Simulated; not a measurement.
# Simulated STM of Ir(321), part 3 of 3

Wanted: filled- and empty-state images of Ir(321).

Plane-wave DFT, PBE, built-in PAW (the session's first sound run).

So far. Step 2 (Relaxing the slab): The work function of the upper face is 5.06 eV.

## 3. Images and spectra (continued)

Level of this step: plane-wave DFT, PBE, built-in PAW; Tersoff-Hamann images.

Band density in the cb plane at fractional x = 0.142, with atoms of Ir within 0.2 Å of it.

Values in Å⁻³, 9 rows by 16 columns, each cell a mean:
```
0.00 0.00 0.05 0.15 0.09 0.01 0.03 0.02 0.04 0.02 0.17 0.12 0.01 0.00 0.00 0.00
0.00 0.00 0.03 0.11 0.03 0.03 0.06 0.01 0.01 0.01 0.08 0.08 0.01 0.00 0.00 0.00
0.00 0.00 0.01 0.01 0.01 0.02 0.02 0.00 0.01 0.01 0.01 0.02 0.00 0.00 0.00 0.00
0.00 0.00 0.01 0.01 0.06 0.03 0.01 0.03 0.00 0.01 0.00 0.01 0.00 0.00 0.00 0.00
0.00 0.02 0.04 0.02 0.07 0.03 0.06 0.11 0.01 0.01 0.01 0.00 0.00 0.00 0.00 0.00
0.00 0.04 0.11 0.04 0.02 0.01 0.04 0.11 0.02 0.06 0.05 0.01 0.00 0.00 0.00 0.00
0.00 0.03 0.10 0.05 0.01 0.01 0.02 0.03 0.01 0.06 0.04 0.01 0.00 0.00 0.00 0.00
0.00 0.01 0.01 0.01 0.01 0.01 0.00 0.01 0.02 0.01 0.01 0.01 0.00 0.00 0.00 0.00
0.00 0.00 0.02 0.09 0.04 0.00 0.01 0.03 0.07 0.01 0.09 0.07 0.01 0.00 0.00 0.00
```
Columns run along c (16.0 Å, from fractional 0.24 to 0.86 of the cell), rows up along b (6.1 Å). Atoms in or near the plane, at fractional coordinates: Ir at (0.37, 0.93), Ir at (0.51, 0.43), Ir at (0.65, 0.93).

Band density in the cb plane at fractional x = 0.142, with atoms of Ir within 0.2 Å of it.

Ten steps, logarithmic in the rise over the least value, from '0' (0.00 Å⁻³) to '9' (0.59 Å⁻³), each cell a mean:
```
00012358999974245554467753489998753100000000
00012357999974367765445432479999753210000000
00001346898753478775323321368888653210000000
00001235676532467775312332235666542100000000
00001123444333445553212333223444432100000000
00011222234555533334432333322233321100000000
00012333335777642356763223332222221000000000
00123455445778743578974222343332211000000000
01235677644677533688886324555432210000000000
01246887753455322578886346777643210000000000
01346888873233322478865347877653210000000000
01246788863123332356643246777643210000000000
01234555542123433223333445554433210000000000
00123443333322343212455654333344321000000000
00112334567642233223577764245666432100000000
00012356889863133333578863379998642100000000
```
Columns run along c (16.0 Å, from fractional 0.24 to 0.86 of the cell), rows up along b (6.1 Å). Atoms in or near the plane, at fractional coordinates: Ir at (0.37, 0.93), Ir at (0.51, 0.43), Ir at (0.65, 0.93).

By hand: a state at energy E under a flat barrier decays with κ = 0.512 √(barrier in eV) Å⁻¹. For the window at +0.05 V the mean barrier is 5.06 − (+0.03) = 5.03 eV, so κ = 1.15 Å⁻¹ for states at the zone centre; the fit gives 1.25 Å⁻¹. It is larger, as for states with momentum along the surface, which decay faster.

Over the biases and setpoints the corrugation runs from 0.64 to 1.3 Å.

## 4. A changed input

A run with a changed input: it repeats the earlier run that gave the images with kpoints.mp_grid.grid from [14, 10, 1] to [4, 3, 1]; its output block differs too.

input.yaml reads:

```yaml
crystal:
  lattice:
    - [4.70302031, 0.0, 0.0]
    - [-1.56767344, 5.86569689, 0.0]
    - [0.0, 0.0, 25.723406936]
  atoms:
    - { symbol: Ir, position: [0.28571429, 0.35714286, 0.3304383444] }
    - { symbol: Ir, position: [0.71428571, 0.14285714, 0.3503867745] }
    - { symbol: Ir, position: [0.14285714, 0.92857143, 0.3703352045] }
    - { symbol: Ir, position: [0.57142857, 0.71428571, 0.3902836346] }
    - { symbol: Ir, position: [0.0, 0.5, 0.4102320647] }
    - { symbol: Ir, position: [0.42857143, 0.28571429, 0.4301804947] }
    - { symbol: Ir, position: [0.8563561818, 0.0664627825, 0.4503660432] }
    - { symbol: Ir, position: [0.2832341953, 0.8522228338, 0.4710401331] }
    - { symbol: Ir, position: [0.71188849, 0.637393821, 0.4903546346] }
    - { symbol: Ir, position: [0.1432181511, 0.4289704239, 0.5110837795] }
    - { symbol: Ir, position: [0.5710941439, 0.2143885675, 0.5295297442] }
    - { symbol: Ir, position: [-0.002004571, 0.0003956271, 0.5492053234] }
    - { symbol: Ir, position: [0.4255080924, 0.7826715832, 0.5704562009] }
    - { symbol: Ir, position: [0.8564814282, 0.5615407682, 0.5934630523] }
    - { symbol: Ir, position: [0.2855133123, 0.353654939, 0.6126394951] }
    - { symbol: Ir, position: [0.7146625462, 0.1372220328, 0.629738457] }
    - { symbol: Ir, position: [0.1416919761, 0.9258157877, 0.6482145261] }
    - { symbol: Ir, position: [0.5738535346, 0.7220393753, 0.6655522264] }
kpoints:
  mp_grid: { grid: [4, 3, 1] }
hamiltonian:
  xc: pbe
scf:
  occupations: { method: fermi_dirac, width: 0.05 }
  convergence: { dr2_threshold: 1.0e-09 }
  n_extra_bands: 34
efield:
  axis: 3
  dipole_correction: true
  ramp_position: 0.97
  ramp_width: 0.06
output:
  band_densities: [{ e_range: [-0.4, 0] }, { e_range: [0, 0.4] }]
  write_potential: true
  write_density: true
  volumetric_format: npy
```

Launch:

```
dft run input.yaml --threads 8 --pin off --max-ram 12288MiB --backend cpu --events-out ev --progress --plain --runs-dir out
```

Numbers of over 12 decimals in the logs are rounded to 6 here.

The program printed:

```text
[...]
Crystal: 18 atoms, lattice volume = 709.619 Å³
Basis set: ecut = 420 eV, 13855 PW (Γ)
Bands: 187, of which v1, the nominal top of the filled ones, is band 153 counted from 1 (152 counted from 0)
Symmetry: 1 space group operations
[...]
k-points: 7 of 12 (time reversal used)
[...]
SCF iter   1: F=—  HF=-214825.583982 eV  |F-HF|=—  |Δ(HF+E_count)|=         —  Δρ=8.07e-3  dr2=3.36e0  ethr=1.77e-3  p=-0.020 e·Å  D=-4.98e-3 V/Å  ΔV_dip=0.13 eV  dr2_dipole=7.84e-1  V_vac-E_F(+/−)=4.88/4.76 eV  ⟨swp⟩=7.4  Hψ=5209  notcnv=0  defer=69
[...]
SCF iter  11: F=-214825.538822 eV  HF=-214825.538822 eV  |F-HF|=4.07e-10  |Δ(HF+E_count)|=   4.57e-9  Δρ=1.75e-7  dr2=3.18e-10  ethr=1.00e-12  p=-0.003 e·Å  D=-8.02e-4 V/Å  ΔV_dip=0.02 eV  dr2_dipole=5.56e-13  V_vac-E_F(+/−)=5.06/5.04 eV  ⟨swp⟩=16.9  Hψ=4635  notcnv=0
SCF 1 converged in 11 iterations: F = -214825.538822 eV  dr2 = 3.18e-10
[...]
SCF converged after 11 iterations
Free energy (F): -214825.538822 eV
[...]
Internal energy: -214825.369869 eV  (E = F + TS)
E sigma→0 (E₀):  -214825.454345 eV
Entropy (-TS):   -0.168953 eV (-9.386 meV/atom)
Fermi energy:    5.972154 eV
Dipole field:    D = -0.000801 V/Å  (p = -0.003141 e·Å, saw-weighted, corrected)
Work function:   Φ+ = 5.0620 eV   Φ− = 5.0414 eV
[...]
--- Band table (eV; the first three rows and the last of 7) ---
  k-point 0: bands = [... 149 lower, 5.7543, 5.7979, 5.8391, 5.9080, 6.0495, 6.0922, 6.1778, 6.3124, ... 30 higher]
  k-point 1: bands = [... 149 lower, 5.6225, 5.7060, 5.8716, 5.9166, 5.9458, 6.0676, 6.1221, 6.2750, ... 30 higher]
  k-point 2: bands = [... 149 lower, 5.5260, 5.6672, 5.7808, 5.8838, 6.0638, 6.1843, 6.2264, 6.2817, ... 30 higher]
  k-point 6: bands = [... 149 lower, 5.7352, 5.9219, 5.9419, 6.0830, 6.1629, 6.2537, 6.2843, 6.4162, ... 30 higher]
--- Band densities, each state counted as filled ---
  window                                       electrons  max residual (eV)  cut levels
  e_range: [-0.4, 0]                            9.833333             3.2e-6           0
  e_range: [0, 0.4]                             9.333333             2.0e-5           0
```

The job ended after 26 s (8 threads of Arm Neoverse V2, shared host; peak memory 3.8 GiB).

```tsv
quantity	this run	earlier run	difference
work function, upper face (eV)	5.062	5.058	0.0043
dipole along the normal (e·Å)	-0.003141	-0.002078	-0.0011
decay constant at -0.4 V (Å⁻¹)	1.246	1.262	-0.016
corrugation at -0.4 V, setpoint from 3 Å (Å)	1.193	1.188	0.0048
decay constant at +0.4 V (Å⁻¹)	1.176	1.185	-0.0095
corrugation at +0.4 V, setpoint from 3 Å (Å)	1.129	1.181	-0.052
```

What moves beyond 0.01 in its unit (for the dipole 0.5 % and 5e-5 e·Å, for corrugations under 0.1 Å a tenth of their size): dipole along the normal (-0.00106 e·Å), corrugation at +0.4 V, setpoint from 3 Å (-0.0522 Å) and decay constant at -0.4 V (-0.0159 Å⁻¹).

The change shows in the results, which are not taken further.

## 5. Varying the input

An input spoilt on purpose, to show how the run answers: it repeats the earlier run that gave the images with efield.ramp_width from 0.06 to 0.9, and scf.max_iter set to 75; its output block differs too.

Edit input.yaml of step 4 so:

```diff
@@ -25,3 +25,3 @@
 kpoints:
-  mp_grid: { grid: [4, 3, 1] }
+  mp_grid: { grid: [14, 10, 1] }
 hamiltonian:
@@ -32,2 +32,3 @@
   n_extra_bands: 34
+  max_iter: 75
 efield:
@@ -36,3 +37,3 @@
   ramp_position: 0.97
-  ramp_width: 0.06
+  ramp_width: 0.9
 output:
```

The program printed:

```text
scf.n_extra_bands = 34 over 153 filled bands (N_el = 306.0): the run solves 187 bands
Engine: dft, aarch64-unknown-linux-gnu
Pseudopotentials: kind: paw
Pseudopotential: Ir, paw, valence charge 17, recommended cutoff 420 eV (normal), Ir.paw
Functional definition: PBE
  parameter kappa = 0.804
  parameter beta = 0.066725
  exchange = pbe_x(kappa = kappa, mu = beta*pi^2/3)
  correlation = pbe_c(beta = beta)
Crystal: 18 atoms, lattice volume = 709.619 Å³
Basis set: ecut = 420 eV, 13855 PW (Γ)
Bands: 187, of which v1, the nominal top of the filled ones, is band 153 counted from 1 (152 counted from 0)
Symmetry: 1 space group operations
Space group: P1 (ITA 1), of the structure as read, at distance tolerance 8.9e-5 Å
k-points: 72 of 140 (time reversal used)
Non-local potential: Ir, projectors of the file, l = 0: 3, l = 1: 2, l = 2: 2, l = 3: 1
PAW form: soft (Blöchl's): semilocal exchange-correlation on the pseudo side does not see the compensation charge
PAW one-centre angular grid: Ir, 590 points (default); XC on 64 Gauss nodes
Initial density: superposition of atomic densities (neutral atoms: chi_scale 0, normalization atom), corrected by the library's trained network
Initial wavefunctions: pseudopotential atomic-orbital guess
Functional: x = pbe(κ = 0.804, μ = 0.219515), c = pbe(β = 0.066725)
Error: efield: ion 0 (Ir) at fractional coordinate 0.3304 along the field axis lies inside the sawtooth ramp with 2 of the planes that the density is read on at each end, [0.9589, 0.8811] — the ramp must sit in vacuum (an ion there feels the fictitious reversed slope); set or move the ramp (efield.ramp_position / ramp_width) or move the geometry
```

It took 0.61 s on 8 threads; peak memory 3.7 GiB.

The program refused the input before any cycle.

The program's message: “Error: efield: ion 0 (Ir) at fractional coordinate 0.3304 along the field axis lies inside the sawtooth ramp with 2 of the planes that the density is read on at each end, [0.9589, 0.8811] — the ramp m …”

The fault put into the input: a ramp so wide that it reaches the atoms.

## 6. Results

```
work function                                                          : 5.06 eV
filled states, sample bias -0.05 V, setpoint the mean density at 3 Å   : corrugation 1.2 Å, highest over Ir
filled states, sample bias -0.05 V, setpoint the mean density at 4.5 Å : corrugation 0.71 Å, highest over Ir
filled states, sample bias -0.4 V, setpoint the mean density at 3 Å    : corrugation 1.2 Å, highest over Ir
filled states, sample bias -0.4 V, setpoint the mean density at 4.5 Å  : corrugation 0.77 Å, highest over Ir
filled states, sample bias -1.2 V, setpoint the mean density at 3 Å    : corrugation 1.0 Å, highest over Ir
filled states, sample bias -1.2 V, setpoint the mean density at 4.5 Å  : corrugation 0.64 Å, highest over Ir
empty states, sample bias +0.05 V, setpoint the mean density at 3 Å    : corrugation 1.3 Å, highest over Ir
empty states, sample bias +0.05 V, setpoint the mean density at 4.5 Å  : corrugation 0.81 Å, highest over Ir
empty states, sample bias +0.4 V, setpoint the mean density at 3 Å     : corrugation 1.2 Å, highest over Ir
empty states, sample bias +0.4 V, setpoint the mean density at 4.5 Å   : corrugation 0.68 Å, highest over Ir
empty states, sample bias +1.2 V, setpoint the mean density at 3 Å     : corrugation 1.2 Å, highest over Ir
empty states, sample bias +1.2 V, setpoint the mean density at 4.5 Å   : corrugation 0.69 Å, highest over Ir
```

What this shows: The bright spots lie over Ir in the filled states and over Ir in the empty states, with corrugations from 0.64 to 1.3 Å. Between 3 and 5 Å the density falls as exp(−2κz) with κ from 1.15 to 1.28 Å⁻¹, so the current drops by a factor of 10 to 13 per ångström. On this stepped face the corrugation is mostly the profile of the step. Windows of 0.1 eV or less hold few states of the mesh, so their images are sensitive to sampling. The Tersoff-Hamann model takes an s-wave tip and leaves out forces between tip and sample. The in-plane cell was held at the value typed in, not relaxed. Spin-orbit coupling is left out, which matters for the bands of elements this heavy.

[Logs are printed without paths, hosts, clocks, repeated set-up lines and the standing remarks that a program may print on its own settings, such as how far it seeks lower states.]

[Hosts, paths, dates, database ids (printed as entryN), source tags and the programs' standing remarks are cut or masked in the printed files.]
